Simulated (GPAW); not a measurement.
# Work function of H/Mo(100) at several levels, part 2 of 2

Aim: the work function of both faces of H/Mo(100), and its spread over functionals and bases.

GPAW 26.7.0; GPAW, PAW setups; slab in vacuum, relaxation (the session's first sound run).

So far, upper work function (eV): step 2 (relaxation, PBE, GPAW) 6.54; step 3 (plane waves, PBE) 6.54; step 4 (self-consistent run: xc = "vdW-DF2", GPAW, PAW setups, GPAW) 6.97; step 5 (self-consistent run: xc = "LDA") 6.68.

## Step 6: OptPBE vdW: xc = "optPBE-vdW"

The same geometry under optPBE-vdW, to see how far the functional moves the levels against the vacuum (the van der Waals functionals take revPBE setups).

Input file run.py:

```python
import json
import numpy as np
from ase import Atoms
from gpaw import GPAW, PW

slab = Atoms(
    ['Mo', 'Mo', 'Mo', 'Mo', 'Mo', 'H'],
    positions=[
        [0.00000, 0.00000, 9.00000],
        [1.57500, 1.57500, 10.57500],
        [0.00000, 0.00000, 12.15000],
        [1.57500, 1.57500, 13.80409],
        [-0.00000, 0.00000, 15.28890],
        [-0.00000, 0.00000, 17.02117]],
    cell=[[3.15, 0.0, 0.0], [0.0, 3.15, 0.0], [0.0, 0.0, 26.15]],
    pbc=[True, True, False])

slab.calc = GPAW(mode=PW(500), xc='optPBE-vdW', kpts={'size': (10, 10, 1), 'gamma': True},
                 occupations={'name': 'fermi-dirac', 'width': 0.1}, nbands='160%',
                 convergence={'density': 1e-05}, maxiter=200,
                 poissonsolver={'dipolelayer': 'xy'},
                 symmetry={'tolerance': 1e-3}, txt='slab.txt')
result = {}
energy = slab.get_potential_energy()
fermi = slab.calc.get_fermi_level()
v = slab.calc.get_electrostatic_potential().mean((0, 1)) - fermi
n = slab.calc.get_pseudo_density().mean((0, 1))
L = slab.cell[2, 2]
z = np.arange(len(v)) * L / len(v)
low, high = slab.positions[:, 2].min(), slab.positions[:, 2].max()
below, above = np.interp([low - 6.8, high + 6.8], z, v)
slopes = [np.interp(x, z, np.gradient(v, z)) for x in (low - 6.8, high + 6.8)]
eps = np.array([[slab.calc.get_eigenvalues(k, s) for k in range(len(slab.calc.get_ibz_k_points()))]
                for s in range(slab.calc.get_number_of_spins())]) - fermi
top, bottom = eps[eps < 0].max(), eps[eps > 0].min()
dipole = slab.get_dipole_moment()[2]
print(f'energy {energy:.4f} eV, Fermi level {fermi:.4f} eV, dipole {dipole:.5f} e A')
print(f'potential 6.8 A off the faces, from the Fermi level: lower {below:.4f} eV, upper {above:.4f} eV')
print(f'slope of the potential there: lower {slopes[0]:.5f}, upper {slopes[1]:.5f} eV/A')
print(f'nearest levels on the mesh: {top:.4f} and {bottom:.4f} eV')
print('magnetic moment', round(slab.get_magnetic_moment(), 3))
result.update(energy=energy, fermi=fermi, dipole=dipole, below=below, above=above, slopes=slopes, edges=[top, bottom],
              z=z.tolist(), v=v.tolist(), n=n.tolist(), positions=slab.positions.tolist(),
              forces=slab.get_forces(apply_constraint=False).tolist(), moments=slab.get_magnetic_moments().tolist())
json.dump(result, open('result.json', 'w'))
```

On the command line:

```bash
$ OMP_NUM_THREADS=1 OPENBLAS_NUM_THREADS=1 python run.py
```

Output:

```text
energy -122.6366 eV, Fermi level 0.2962 eV, dipole -0.13885 e A
potential 6.8 A off the faces, from the Fermi level: lower 4.2282 eV, upper 6.7613 eV
slope of the potential there: lower -0.00002, upper 0.00015 eV/A
nearest levels on the mesh: -0.0017 and 0.0034 eV
magnetic moment 0.0
```

It took 2.9 min on 1 thread of Intel Xeon 6975P-C (Granite Rapids), shared host; peak memory 0.58 GiB.

Numbers from this step:

- dipole along the normal: -0.1388 e·Å
- levels nearest the Fermi level on the mesh: -0.001667, 0.003360 eV from the Fermi level
- upper work function: 6.761 eV
- lower work function: 4.228 eV

The electrostatic potential energy of an electron (without an applied field's), less the Fermi level, planar mean oscillates, so the rows of the table below give means over windows of 1.6 Å about each position, cut where the curve ends. Its maxima inside the range that stand out by 2 % of the span (Å: eV): 9.8: -7.41, 11.3: -7.87, 13.0: -6.56, 14.5: -8.94, 25.7: 6.76. Its minima: 9.0: -19.1, 10.6: -19.6, 12.1: -19.5, 13.8: -19.5, 15.3: -19.3.

Table of electrostatic potential energy of an electron (without an applied field's), less the Fermi level, planar mean by z; means over each step:

```
z (Å)  electrostatic potential energy of an electron (without an applied field's), less the Fermi level, planar mean (eV)
 0.80                                                                                                                4.38
 2.40                                                                                                                4.23
 4.00                                                                                                                4.23
 5.60                                                                                                                4.18
 7.20                                                                                                                2.97
 8.80                                                                                                               -11.3
10.40                                                                                                               -13.2
12.00                                                                                                               -13.3
13.60                                                                                                               -13.0
15.20                                                                                                               -12.9
16.80                                                                                                                2.93
18.40                                                                                                                6.60
20.00                                                                                                                6.76
21.60                                                                                                                6.76
23.20                                                                                                                6.76
24.80                                                                                                                6.76
```

The upper face's work function is 6.761 eV, against 6.544 eV in the first plane-wave PBE run at this geometry.

## Step 7: Self-consistent run: xc = "revPBE"

The same geometry under revPBE, to see how far the functional moves the levels against the vacuum.

Changes to run.py since step 6:

```diff
@@ -17,3 +17,3 @@
 
-slab.calc = GPAW(mode=PW(500), xc='optPBE-vdW', kpts={'size': (10, 10, 1), 'gamma': True},
+slab.calc = GPAW(mode=PW(500), xc='revPBE', kpts={'size': (10, 10, 1), 'gamma': True},
                  occupations={'name': 'fermi-dirac', 'width': 0.1}, nbands='160%',
```

Output:

```text
energy -53.0663 eV, Fermi level 0.5314 eV, dipole -0.14405 e A
potential 6.8 A off the faces, from the Fermi level: lower 3.8431 eV, upper 6.4711 eV
slope of the potential there: lower -0.00001, upper 0.00015 eV/A
nearest levels on the mesh: -0.0013 and 0.0100 eV
magnetic moment 0.0
```

Elapsed: 3 min, on 1 thread; peak memory 0.36 GiB.

Numbers from this step:

```yaml
dipole_along_the_normal: -0.1441 e·Å
levels_nearest_the_fermi_level_on_the_mesh: -0.001289, 0.01002 eV from the Fermi level
upper_work_function: 6.471 eV
lower_work_function: 3.843 eV
```

The upper face's work function is 6.471 eV, against 6.544 eV in the first plane-wave PBE run at this geometry.

## Step 8: Self-consistent run: xc = "RPBE"

The same geometry under RPBE, to see how far the functional moves the levels against the vacuum.

Changes to run.py since step 7:

```diff
@@ -17,3 +17,3 @@
 
-slab.calc = GPAW(mode=PW(500), xc='revPBE', kpts={'size': (10, 10, 1), 'gamma': True},
+slab.calc = GPAW(mode=PW(500), xc='RPBE', kpts={'size': (10, 10, 1), 'gamma': True},
                  occupations={'name': 'fermi-dirac', 'width': 0.1}, nbands='160%',
```

Output:

```text
energy -52.5289 eV, Fermi level 0.5460 eV, dipole -0.14546 e A
potential 6.8 A off the faces, from the Fermi level: lower 3.8207 eV, upper 6.4743 eV
slope of the potential there: lower -0.00001, upper 0.00015 eV/A
nearest levels on the mesh: -0.0009 and 0.0110 eV
magnetic moment 0.0
```

The job ended after 3.2 min (1 thread; peak memory 0.36 GiB).

This step gave:

```
dipole along the normal                    : -0.1455 e·Å
levels nearest the Fermi level on the mesh : -9.30e-4, 0.01102 eV from the Fermi level
upper work function                        : 6.474 eV
lower work function                        : 3.821 eV
```

The upper face's work function is 6.474 eV, against 6.544 eV in the first plane-wave PBE run at this geometry.

## Step 9: Real-space grid: mode = "fd"

A real-space grid is a second complete basis, so it checks the plane-wave result.

Changes to run.py since step 8:

```diff
@@ -3,3 +3,3 @@
 from ase import Atoms
-from gpaw import GPAW, PW
+from gpaw import GPAW
 
@@ -17,3 +17,3 @@
 
-slab.calc = GPAW(mode=PW(500), xc='RPBE', kpts={'size': (10, 10, 1), 'gamma': True},
+slab.calc = GPAW(mode='fd', h=0.18, xc='PBE', kpts={'size': (10, 10, 1), 'gamma': True},
                  occupations={'name': 'fermi-dirac', 'width': 0.1}, nbands='160%',
```

Output:

```text
energy -55.2799 eV, Fermi level -5.2693 eV, dipole -0.13965 e A
potential 6.8 A off the faces, from the Fermi level: lower 3.9959 eV, upper 6.5427 eV
slope of the potential there: lower -0.00003, upper 0.00000 eV/A
nearest levels on the mesh: -0.0008 and 0.0004 eV
magnetic moment 0.0
```

Wall time 7.8 min (1 thread); peak memory 1.1 GiB.

This step gave:

```
dipole along the normal                    : -0.1397 e·Å
levels nearest the Fermi level on the mesh : -8.11e-4, 4.13e-4 eV from the Fermi level
upper work function                        : 6.543 eV
lower work function                        : 3.996 eV
```

The electrostatic potential energy of an electron (without an applied field's), less the Fermi level, planar mean oscillates, so the rows of the table below give means over windows of 1.54 Å about each position, cut where the curve ends. Its maxima inside the range that stand out by 2 % of the span (Å: eV): 9.8: -7.42, 11.3: -7.84, 13.0: -6.55, 14.5: -8.94. Its minima: 9.0: -19.1, 10.6: -19.6, 12.2: -19.7, 13.8: -19.5, 15.3: -19.4.

The electrostatic potential energy of an electron (without an applied field's), less the Fermi level, planar mean by z; means over each step:

```csv
z (Å),"electrostatic potential energy of an electron (without an applied field's), less the Fermi level, planar mean (eV)"
0.77,4.03
2.31,4.00
3.85,4.00
5.39,3.97
6.93,3.37
8.47,-8.67
10.01,-13.1
11.55,-13.4
13.09,-12.2
14.63,-14.2
16.17,-3.32
17.71,5.53
19.25,6.53
20.79,6.54
22.33,6.54
23.87,6.54
25.41,6.54
```

The upper face's work function is 6.543 eV, against 6.544 eV in the first plane-wave PBE run at this geometry.

## Step 10: Atomic orbitals: mode = "lcao"

Atom-centred orbitals end a few angstrom from the surface, which tests how much the density's tail matters.

Changes to run.py since step 9:

```diff
@@ -17,4 +17,4 @@
 
-slab.calc = GPAW(mode='fd', h=0.18, xc='PBE', kpts={'size': (10, 10, 1), 'gamma': True},
-                 occupations={'name': 'fermi-dirac', 'width': 0.1}, nbands='160%',
+slab.calc = GPAW(mode='lcao', basis='dzp', h=0.18, xc='PBE', kpts={'size': (10, 10, 1), 'gamma': True},
+                 occupations={'name': 'fermi-dirac', 'width': 0.1}, nbands='120%',
                  convergence={'density': 1e-05}, maxiter=200,
```

Output:

```text
energy -52.1887 eV, Fermi level -5.2698 eV, dipole -0.14219 e A
potential 6.8 A off the faces, from the Fermi level: lower 3.9732 eV, upper 6.5663 eV
slope of the potential there: lower 0.00000, upper 0.00000 eV/A
nearest levels on the mesh: -0.0343 and 0.0047 eV
magnetic moment 0.0
```

Elapsed: 24 min, on 1 thread; peak memory 0.44 GiB.

This step gave:

```
dipole along the normal                    : -0.1422 e·Å
levels nearest the Fermi level on the mesh : -0.03432, 0.004713 eV from the Fermi level
upper work function                        : 6.566 eV
lower work function                        : 3.973 eV
```

The upper face's work function is 6.566 eV, against 6.544 eV in the first plane-wave PBE run at this geometry.

## Step 11: All levels side by side

Times are for 1 thread of Intel Xeon 6975P-C (Granite Rapids), shared host. The runs compared:

```
no.         run  upper work function (eV)  lower work function (eV)     time  memory (GiB)
  1          pw                     6.544                     3.995  2.7 min          0.36
  2     vdW DF2                     6.972                     4.436  2.9 min          0.59
  3         LDA                     6.684                     4.312  2.5 min          0.37
  4  optPBE vdW                     6.761                     4.228  2.9 min          0.58
  5      revPBE                     6.471                     3.843    3 min          0.36
  6        RPBE                     6.474                     3.821  3.2 min          0.36
  7          fd                     6.543                     3.996  7.8 min           1.1
  8        lcao                     6.566                     3.973   24 min          0.44
```

## Step 12: Side by side

Results and costs are gathered.

This step: comparison of work functions, dipole and cost (GPAW 26.7.0).

Ladder, by row:

| step | code | work function, upper (eV) | work function, lower (eV) | dipole (e Å) | wall time (s) | peak memory (GiB) | threads |
| --- | --- | --- | --- | --- | --- | --- | --- |
| pw | GPAW | 6.544 | 3.995 | -0.1397 | 163.5 | 0.36 | 1 |
| vdW-DF2 | GPAW | 6.972 | 4.436 | -0.139 | 171.7 | 0.59 | 1 |
| LDA | GPAW | 6.684 | 4.312 | -0.1301 | 152.1 | 0.37 | 1 |
| optPBE-vdW | GPAW | 6.761 | 4.228 | -0.1389 | 173.9 | 0.58 | 1 |
| revPBE | GPAW | 6.471 | 3.843 | -0.1441 | 181.3 | 0.36 | 1 |
| RPBE | GPAW | 6.474 | 3.821 | -0.1455 | 191.1 | 0.36 | 1 |
| fd | GPAW | 6.543 | 3.996 | -0.1397 | 470.3 | 1.15 | 1 |
| lcao | GPAW | 6.566 | 3.973 | -0.1422 | 1455 | 0.44 | 1 |

## Step 13: Outcome

| Property | Result |
| --- | --- |
| work function, upper and lower face | 6.544 and 3.995 eV |
| dipole along the normal | -0.140 e Å |

In words: With plane waves and PBE the work function is 6.54 eV on the upper face and 4.00 eV on the lower. The two faces differ by 2.5 eV, the step that the slab's dipole makes (e p/(ε0 A) gives 2.5 eV), so the dipole layer is needed. Over the sound runs of the table the upper face's work function spans 6.471 (revPBE) to 6.972 eV (vdW-DF2). The cell of 9.92 Å² holds one H, started on one chosen site; other sites and coverages weren't tried. The in-plane lattice was kept as typed, which isn't the functional's own and leaves some strain; spin-orbit coupling and temperature are left out.

[Logs are printed without paths, hosts, clocks, repeated set-up lines and the standing remarks that a program may print on its own settings, such as how far it seeks lower states.]

[Hosts, paths, dates, database ids (printed as entryN), source tags and the programs' standing remarks are cut or masked in the printed files.]
